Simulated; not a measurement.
# What other settings do to the phonons of SnPb2 (model cell, started as antifluorite)

Which inputs matter for the phonons of SnPb2 (model cell, started as antifluorite), and which break the run?

Calculated with an electronic-structure code; DFT PBEsol, scalar-relativistic, plane waves, PAW.

The structure was built from a prototype and need not be the compound's stable phase.

**1. Starting point**

The structure is cubic, space group Fm-3m (No. 225). Conventional cell: a = 7.380 Å, b = 7.380 Å, c = 7.380 Å, α = 90.00°, β = 90.00°, γ = 90.00°. Nearest to Sn lie 8 Pb at 3.20 Å. Nearest to Pb lie 4 Sn at 3.20 Å. Farther neighbours are not listed.

**2. Modes at Γ**

The cell comes from relaxations at this level that are not shown. The zone centre comes first: it holds the modes that light can see, as far as symmetry allows. No field response is asked, since the mesh shows no gap.

Input file input.yaml:

```yaml
crystal:
  lattice:
    - [0.0, 3.6901472487, 3.6901472487]
    - [3.6901472487, 0.0, 3.6901472487]
    - [3.6901472487, 3.6901472487, 0.0]
  atoms:
    - { symbol: Sn, position: [0.0, 0.0, 0.0] }
    - { symbol: Pb, position: [0.25, 0.25, 0.25] }
    - { symbol: Pb, position: [0.75, 0.75, 0.75] }
kpoints:
  mp_grid: { grid: [8, 8, 8] }
hamiltonian:
  xc: pbesol
scf:
  occupations: { method: methfessel_paxton, width: 0.15 }
output:
  eigenvalues: true
phonons:
  method: dfpt
```

On the command line:

```bash
$ dft run input.yaml --threads 4 --pin off --max-ram 7168MiB --backend cpu --events-out ev --progress --plain --runs-dir out
```

Numbers of over 12 decimals in the logs are rounded to 6 here.

What it wrote:

```text
zone centre: on kpoints.mp_grid the ground state, and the responses unless they are solved on pairs of k-points, stand on 59 of the mesh's 512 k-points, reduced under 8 symmetry operations, with k and −k counted as one. Each operation leaves every solved displacement unchanged or reverses it
Engine: dft, x86_64-unknown-linux-gnu
Pseudopotentials: kind: paw
Pseudopotential: Sn, paw, valence charge 14, recommended cutoff 420 eV (normal), Sn.paw
Pseudopotential: Pb, paw, valence charge 14, recommended cutoff 420 eV (normal), Pb.paw
Functional definition: PBEsol
  exchange = pbesol_x
  correlation = pbesol_c
Crystal: 3 atoms, lattice volume = 100.499 Å³
Basis set: ecut = 420 eV, 1989 PW (Γ), exchange–correlation on 72×72×72 points (8 copies of the dense FFT grid, shifted against one another)
Bands: 26, of which v1, the nominal top of the filled ones, is band 21 counted from 1 (20 counted from 0)
Symmetry: 48 space group operations
k-points: 59 of 512 (irreducible under 8 space group operations, time reversal used)
Non-local potential: Sn, projectors of the file, l = 0: 2, l = 1: 2, l = 2: 2, l = 3: 2
Non-local potential: Pb, projectors of the file, l = 0: 2, l = 1: 2, l = 2: 2, l = 3: 2
PAW form: soft (Blöchl's): semilocal exchange-correlation on the pseudo side does not see the compensation charge
PAW frozen core: Sn, regenerated for the run's functional, and the local potential with it (the file was generated under x = pbe(κ = 0.804, μ = 0.219515), c = pbe(β = 0.066725))
PAW frozen core: Pb, regenerated for the run's functional, and the local potential with it (the file was generated under x = pbe(κ = 0.804, μ = 0.219515), c = pbe(β = 0.066725))
PAW one-centre angular grid: Sn, 590 points (default); XC on 64 Gauss nodes
PAW one-centre angular grid: Pb, 590 points (default); XC on 64 Gauss nodes
Initial density: superposition of atomic densities (neutral atoms: chi_scale 0, normalization atom), corrected by the library's trained network
Initial wavefunctions: pseudopotential atomic-orbital guess
Functional: x = pbesol(κ = 0.804, μ = 0.123457), c = pbesol(β = 0.046)
SCF iter   1: F=—  HF=-29459.355594 eV  |F-HF|=—  |Δ(HF+E_count)|=         —  Δρ=2.44e-3  dr2=5.80e-3  ethr=1.77e-3  ⟨swp⟩=6.7  Hψ=7387  notcnv=0
preconditioner: auto → LDOS  [metal: Δε(μ)=0.088 eV  Ē_g=17.165 eV  σ=0.150 eV  W_gap=0.46  n_scr=14 (ndim 8)  ℏωp=24.0 eV  f_vac=0.049  D(μ)=2.25/eV (n_scr^D=14)  β→1.0]
SCF iter   2: F=—  HF=-29459.352115 eV  |F-HF|=—  |Δ(HF+E_count)|=   3.48e-3  S|Δr|=    0.00e0  Δρ=7.63e-4  dr2=9.08e-4  ethr=1.38e-5  ⟨swp⟩=2.1  Hψ=3209  notcnv=0
SCF iter   3: F=—  HF=-29459.351798 eV  |F-HF|=—  |Δ(HF+E_count)|=   3.17e-4  S|Δr|=    0.00e0  Δρ=4.00e-4  dr2=1.44e-4  ethr=2.16e-6  ⟨swp⟩=2.0  Hψ=2745  notcnv=0
SCF iter   4: F=—  HF=-29459.351746 eV  |F-HF|=—  |Δ(HF+E_count)|=   5.13e-5  S|Δr|=    0.00e0  Δρ=9.00e-5  dr2=1.08e-5  ethr=3.43e-7  ⟨swp⟩=2.0  Hψ=2707  notcnv=0
SCF iter   5: F=—  HF=-29459.351746 eV  |F-HF|=—  |Δ(HF+E_count)|=   6.09e-7  S|Δr|=    0.00e0  Δρ=1.89e-5  dr2=6.70e-7  ethr=2.57e-8  ⟨swp⟩=2.5  Hψ=2034  notcnv=0
SCF iter   6: F=—  HF=-29459.351746 eV  |F-HF|=—  |Δ(HF+E_count)|=   3.31e-7  S|Δr|=    0.00e0  Δρ=6.24e-6  dr2=2.70e-8  ethr=1.60e-9  ⟨swp⟩=2.0  Hψ=2576  notcnv=0
SCF iter   7: F=—  HF=-29459.351746 eV  |F-HF|=—  |Δ(HF+E_count)|=   1.02e-8  S|Δr|=    0.00e0  Δρ=1.15e-6  dr2=1.24e-9  ethr=6.43e-11  ⟨swp⟩=2.0  Hψ=2695  notcnv=0
SCF iter   8: F=—  HF=-29459.351746 eV  |F-HF|=—  |Δ(HF+E_count)|=  9.82e-11  S|Δr|=    0.00e0  Δρ=1.73e-7  dr2=3.67e-11  ethr=2.96e-12  ⟨swp⟩=2.1  Hψ=2739  notcnv=0
SCF iter   9: F=-29459.351746 eV  HF=-29459.351746 eV  |F-HF|=1.09e-11  |Δ(HF+E_count)|=  2.91e-11  S|Δr|=    0.00e0  Δρ=2.96e-8  dr2=7.38e-13  ethr=1.00e-12  ⟨swp⟩=8.8  Hψ=8102  notcnv=0
SCF 1 converged in 9 iterations: F = -29459.351746 eV  dr2 = 7.38e-13
  greatest PAW one-centre occupation: 0.991 electrons in one spin orbital (limit 2), on the Sn atom at site 0 (counted from 0), in its partial waves of l = 2
DFPT response loops at Γ: preconditioner auto → Kerker (q_TF=auto, 2.359 Å⁻¹) (partly filled bands, converged f_vac=0.050); β = 1.00, the filter's whole step (`scf.mixing.beta` (0.50) is not read by the response loops under this deck's `scf.mixing.preconditioner`; to damp them name `kerker` or `kerker_dos`, under which they read `scf.mixing.beta`, and type it under 1.00, their step now; both keys bind the ground state too); Broyden in place of MSR1
SCF converged after 9 iterations
Stability not checked: this state was not tested for a lower state beside it, because cold or Methfessel-Paxton smearing, or corrected tetrahedra, fill the levels in a way that the test cannot read (fill_not_monotonic; see scf.lower_state_search)
Free energy (F): -29459.351746 eV
Harris-Foulkes:  -29459.351746 eV  (|F-HF|=1.09e-11)
Internal energy: -29459.349635 eV  (E = F + TS)
E sigma→0 (E₀):  -29459.351218 eV
Entropy (-TS):   -0.002111 eV (-0.704 meV/atom)
Fermi energy:    8.857461 eV
--- Per-component energies (eV) ---
  E_band       = -236.398475
  E_kinetic    = 764.923372
  E_local      = -3401.406146  (includes V_loc(G=0)·N_el)
  E_nonlocal   = 672.536108
  E_hartree    = 1556.720371
  E_xc         = -817.323550
  E_vxc        = -362.358157  (∫ρ·V_xc dr)
  E_paw        = -24575.160250  (= ΣΔE_a)
  E_vpaw       = -1023.534545  (= ΣTr[D̂ρ^β])
  E_aug_tail   = 0.000088  (compensation charges beyond the density's cutoff)
  E_ewald      = -3660.048701
  E_core_change = 0.409073  (= ΣΔE_core)
  E_smearing   = -0.002111  (= −TS)
  E_closure    = 0.000000  (closes the sum)
  Σ components = -29459.351746   (vs F -29459.351746, Δ=0.00e0)
--- Band table (eV; the first three rows and the last of 59) ---
  k-point 0: bands = [... 17 lower, 5.2657, 8.0780, 8.0780, 8.0780, 8.4158, 8.4158, 8.4158, 12.2197, ... 1 higher]
  k-point 1: bands = [... 17 lower, 4.8240, 7.5922, 7.7018, 7.7018, 8.7967, 8.7967, 9.7807, 11.9152, ... 1 higher]
  k-point 2: bands = [... 17 lower, 4.0512, 7.3278, 7.3278, 7.7558, 9.0469, 9.0469, 10.9608, 12.1843, ... 1 higher]
  k-point 58: bands = [... 17 lower, 1.3444, 5.0776, 7.9191, 7.9191, 9.6033, 11.3876, 12.9727, 13.2884, ... 1 higher]
--- Phonons (Γ-DFPT): 2 representative perturbations + reference, on 59 of 512 k-points (Σ response iterations 5) ---
  k mesh reduced under 8 symmetry operations, with k and −k counted as one. Each operation leaves every solved displacement unchanged or reverses it
  ASR residual: 1.103e-4 → 0.000e0 eV/Å²; symmetrization residual: 1.777e-5 eV/Å²
  ASR residual per site (eV/Å²): 1.10e-4 1.07e-5 1.07e-5
  Γ frequencies (cm⁻¹): 0.00 0.00 0.00 58.90 58.90 58.90 98.55 98.55 98.55
  non-analytic LO–TO correction: not included (Born effective charges unavailable; polar crystals: no LO–TO splitting at Γ)
```

It took 12 s on 4 threads of Intel Xeon Platinum 8259CL at 2.50GHz (Skylake/Cascade Lake), shared host; peak memory 0.96 GiB; 44 s of CPU time.

In the SCF lines HF is the Harris–Foulkes energy and dr2 the Hartree energy of the density residual, in eV; the loop may stop once dr2 is under the threshold and the program's other checks hold. Hψ counts applications of the Hamiltonian.

This step gave:

```
volume per atom                                         : 33.50 Å³
gap on the k-mesh                                       : 0 eV
sum-rule residual before enforcement                    : 1.10e-4 eV/Å²
point group                                             : m-3m
highest optical mode at the zone centre (no LO-TO term) : 98.55 cm⁻¹
lowest optical zone-centre mode                         : 58.9 cm⁻¹
```

Patterns of degenerate modes are one choice out of their space. The modes at Γ (shares of kinetic energy by element, %):

```
mode  frequency (cm⁻¹)  symmetry  Sn %  Pb %
   1               0.0  acoustic    22    78
   2               0.0  acoustic    22    78
   3               0.0  acoustic    22    78
   4              58.9       T2g     0   100
   5              58.9       T2g     0   100
   6              58.9       T2g     0   100
   7              98.5       T1u    78    22
   8              98.5       T1u    78    22
   9              98.5       T1u    78    22
```

Displacements in mode 5 (58.9 cm⁻¹), the largest set to 1:
```
Sn1  0.00  0.00  0.00
Pb2  1.00 -0.80 -0.05
Pb3 -1.00  0.80  0.05
```

Displacements in mode 8 (98.5 cm⁻¹), the largest set to 1:
```
Sn1  1.00  0.00  0.00
Pb2 -0.29  0.00  0.00
Pb3 -0.29  0.00  0.00
```

Before it was imposed, the acoustic sum rule was missed by 1.1e-4 eV/Å². Small misses are needed for a sound result but don't prove that mesh and cutoff are converged. The lowest optical mode is real, 58.9 cm⁻¹.

**3. Response at finite wavevector**

Stability and thermal properties need the whole zone. Linear response on a 2×2×2 q mesh gives force constants as far as a supercell of that size would.

Changes to input.yaml since step 2:

```diff
@@ -19 +19,8 @@
   method: dfpt
+  qmesh: [2, 2, 2]
+  temperatures: { t_max: 1000, t_step: 50 }
+  qpath:
+    path:
+      - [[0.0, 0.0, 0.0], [0.5, 0.0, 0.5], [0.625, 0.25, 0.625]]
+      - [[0.375, 0.375, 0.75], [0.0, 0.0, 0.0], [0.5, 0.5, 0.5], [0.5, 0.25, 0.75], [0.5, 0.0, 0.5]]
+    npoints: 10
```

What it wrote:

```text
Warning: phonons: the dynamical matrix that this run interpolates holds no multipole term above the dipole-dipole one, and a site of this crystal is no centre of inversion, so its interpolated transverse optical and acoustic branches and sound speeds can stay off near Gamma, and the density of states and the thermodynamics with them. What a run solves at a wave vector of phonons.qpoints, Gamma apart, where the deck admits one, is free of this, and under fd what a larger phonons.supercell samples
[...]
Crystal: 3 atoms, lattice volume = 100.499 Å³
Basis set: ecut = 420 eV, 1989 PW (Γ), exchange–correlation on 72×72×72 points (8 copies of the dense FFT grid, shifted against one another)
Bands: 26, of which v1, the nominal top of the filled ones, is band 21 counted from 1 (20 counted from 0)
Symmetry: 48 space group operations
k-points: 29 of 512
[...]
SCF iter   1: F=—  HF=-29459.355481 eV  |F-HF|=—  |Δ(HF+E_count)|=         —  Δρ=2.45e-3  dr2=5.84e-3  ethr=1.77e-3  ⟨swp⟩=6.7  Hψ=3612  notcnv=0
[...]
SCF iter   9: F=-29459.351746 eV  HF=-29459.351746 eV  |F-HF|=3.64e-12  |Δ(HF+E_count)|=  1.46e-11  S|Δr|=    0.00e0  Δρ=7.96e-8  dr2=4.00e-12  ethr=1.00e-12  ⟨swp⟩=8.5  Hψ=3985  notcnv=0
SCF 1 converged in 9 iterations: F = -29459.351746 eV  dr2 = 4.00e-12
[...]
iter 1 solved again at ethr=2.02e-7 eV; its pass at ethr=3.10e-3 eV (dr2=8.48e-5 eV) is discarded
SCF iter   1: F=—  HF=-29459.351740 eV  |F-HF|=—  |Δ(HF+E_count)|=         —  Δρ=1.37e-6  dr2=1.22e-9  ethr=2.02e-7  ⟨swp⟩=3.1  Hψ=5747  notcnv=0
eigensolver tolerance schedule: the retry pair's looser diagonalisation over-reported the residual by 69718.83 of it (diagonalisation noise at an unbounded share of the residual, at the tolerance the schedule requests for it); recorded, not acted on — ethr = c·dr2/N_el stays at c = 1.0e-1
[...]
SCF iter   2: F=—  HF=-29459.351746 eV  |F-HF|=—  |Δ(HF+E_count)|=   5.94e-6  S|Δr|=    0.00e0  Δρ=2.28e-6  dr2=3.77e-9  ethr=2.90e-12  ⟨swp⟩=3.9  Hψ=2088  notcnv=0
[...]
SCF iter   6: F=-29459.351746 eV  HF=-29459.351746 eV  |F-HF|=1.46e-11  |Δ(HF+E_count)|=  1.82e-11  S|Δr|=    0.00e0  Δρ=9.28e-8  dr2=5.51e-12  ethr=1.00e-12  ⟨swp⟩=2.4  Hψ=2417  notcnv=0
SCF 2 converged in 6 iterations: F = -29459.351746 eV  dr2 = 5.51e-12
phonons: the bands overlap, so this run is a metal and interpolates without the dipole-dipole term. If the crystal is really an insulator or semiconductor, its LO-TO splitting is missing
NSCF: frozen V_eff on 29 k-points
[...]
DFPT response loops at q = (0, 0, 0) (fractional): preconditioner auto → Kerker (q_TF=auto, 2.359 Å⁻¹) (partly filled bands, converged f_vac=0.050); β = 1.00, the filter's whole step (`scf.mixing.beta` (0.50) is not read by the response loops under this deck's `scf.mixing.preconditioner`; to damp them name `kerker` or `kerker_dos`, under which they read `scf.mixing.beta`, and type it under 1.00, their step now; both keys bind the ground state too); Broyden in place of MSR1
[...]
SCF converged after 9 iterations
[...]
Free energy (F): -29459.351746 eV
[...]
Internal energy: -29459.349635 eV  (E = F + TS)
E sigma→0 (E₀):  -29459.351218 eV
Entropy (-TS):   -0.002111 eV (-0.704 meV/atom)
Fermi energy:    8.857461 eV
[...]
--- Band table (eV; the first three rows and the last of 29) ---
  k-point 0: bands = [... 17 lower, 5.2657, 8.0780, 8.0780, 8.0780, 8.4158, 8.4158, 8.4158, 12.2197, ... 1 higher]
  k-point 1: bands = [... 17 lower, 4.8240, 7.5922, 7.7018, 7.7018, 8.7967, 8.7967, 9.7807, 11.9152, ... 1 higher]
  k-point 2: bands = [... 17 lower, 4.0512, 7.3278, 7.3278, 7.7558, 9.0469, 9.0469, 10.9608, 12.1843, ... 1 higher]
  k-point 28: bands = [... 17 lower, 1.3444, 5.0776, 7.9191, 7.9191, 9.6033, 11.3876, 12.9727, 13.2884, ... 1 higher]
--- Phonons (Γ-DFPT): 2 representative perturbations + reference (Σ response iterations 5) ---
  ASR residual: 1.839e-5 → 0.000e0 eV/Å²; symmetrization residual: 1.705e-5 eV/Å²
  ASR residual per site (eV/Å²): 5.88e-6 1.84e-5 1.84e-5
  Γ frequencies (cm⁻¹): 0.00 0.00 0.00 58.90 58.90 58.90 98.55 98.55 98.55
--- Phonons (arbitrary-q DFPT): 3 irreducible q on the 2×2×2 mesh ---
  q = [0.0000, 0.0000, 0.0000] (star 1, of the zone-centre solve; hermiticity 1.03e-5, symmetrization 1.79e-11): -0.00 -0.00 0.00 58.90 58.90 58.90 98.55 98.55 98.55
  q = [0.0000, 0.0000, -0.5000] (star 4, 2 solved perturbations on 150 of 512 k-point pairs; hermiticity 5.67e-6, symmetrization 6.21e-6): 17.15 17.15 45.38 51.38 51.38 51.66 95.49 95.49 100.52
  q = [0.0000, -0.5000, -0.5000] (star 3, 4 solved perturbations in 308 linear systems a pass and spin channel, the states on 95 of 512 k-point pairs; hermiticity 9.34e-6, symmetrization 7.69e-9): 25.74 25.74 47.55 47.55 50.46 60.82 94.09 94.97 94.97
  sum rule: each row above includes the acoustic sum rule's correction from the zone centre's row sums; it moved no ω² by more than (0.16 cm⁻¹)²
  mesh force constants: q→R imaginary residual 3.52e-17; ASR residual 1.839e-5 → 0.000e0 eV/Å²; symmetrization residual 1.776e-15 eV/Å²
  interpolated dispersion: 62 rows × 9 modes
  density of states and harmonic sums: on the 16×16×16 q-mesh, interpolated from the force constants of a 2×2×2 supercell (no non-analytic term)
  largest difference from the sums on the solved wave vectors: F 1.15e-1 eV, S 1.48e-4 and C_V 3.23e-5 eV/K
  zero-point energy: 0.033002 eV/cell   skipped modes (ω ≤ 0): 3   left out of the sums: 8.14e-5 of the cell's modes: C_V's classical limit lies that fraction below 3 k_B per atom; for a crystal, a wire or a layer, F and S can be off by more, and a phonons.interpolated_qmesh denser along its periods is the remedy for the sampling
```

Wall time 56 s (4 threads); peak memory 1.4 GiB.

Numbers from this step:

```
sum-rule residual before enforcement                       : 1.84e-5 eV/Å²
lowest frequency on the path                               : 0 cm⁻¹
highest frequency on the path or at a solved wavevector    : 100.5 cm⁻¹
mean frequency                                             : 59.2 cm⁻¹
Debye temperature (second moment)                          : 122 K
logarithmic mean frequency                                 : 50.8 cm⁻¹
lowest mode on the q mesh (acoustic modes at Γ apart)      : 17.15 cm⁻¹
zero-point energy per atom                                 : 11 meV
heat capacity at 300 K                                     : 24.74 J/(mol atoms K)
vibrational entropy at 300 K                               : 60.27 J/(mol atoms K)
edges of the widest gap between branches, on path and mesh : 60.8, 94.1 cm⁻¹
```

Frequencies (cm⁻¹) solved at each irreducible wavevector; negative means imaginary. Frequencies by wavevector, by row:

```csv
q in reciprocal lattice units,star,mode 1,mode 2,mode 3,mode 4,mode 5,mode 6,mode 7,mode 8,mode 9
0 0 0,1,0,0,0,58.9,58.9,58.9,98.5,98.5,98.5
0 0 -0.5,4,17.1,17.1,45.4,51.4,51.4,51.7,95.5,95.5,100.5
0 -0.5 -0.5,3,25.7,25.7,47.5,47.5,50.5,60.8,94.1,95,95
```

Symmetry leaves 3 wavevectors to solve. The lowest mode among them, the acoustic zeros apart, lies at q = (0, 0, -0.5) and is real, 17.1 cm⁻¹.

**4. Test: a path without a q mesh**

The change under test: a path without a q mesh. Against the base run the input also has a cap on SCF iterations.

input.yaml, the sections that differ from step 3:

```yaml
scf:
  occupations: { method: methfessel_paxton, width: 0.15 }
  max_iter: 90
phonons:
  method: dfpt
  qpath: { path: [[0, 0, 0], [0.5, 0, 0]], npoints: 10 }
# crystal, kpoints, hamiltonian, output: as in step 3
```

What it wrote:

```text
Error: invalid value for `phonons.qpath`: set with method: dfpt but no qmesh — the dispersion is interpolated from the force constants that qmesh's solves give; without qmesh the run has at most the zone centre's force constants, and it interpolates nothing from them; set qmesh ([4, 4, 4], say), the mesh of wave vectors that is solved, alongside qpath
```

The job ended after 0.02 s (4 threads; peak memory 0.12 GiB).

The program refused the input before any cycle.

The program's message: “Error: invalid value for `phonons.qpath`: set with method: dfpt but no qmesh — the dispersion is interpolated from the force constants that qmesh's solves give; without qmesh the run has at most the z …”

The fault put into the input: a path without a q mesh.

(Continued in part 2 of 2.)

[Logs are printed without paths, hosts, clocks, repeated set-up lines and the standing remarks that a program may print on its own settings, such as how far it seeks lower states.]

[Hosts, paths, dates, database ids (printed as entryN), source tags and the programs' standing remarks are cut or masked in the printed files.]
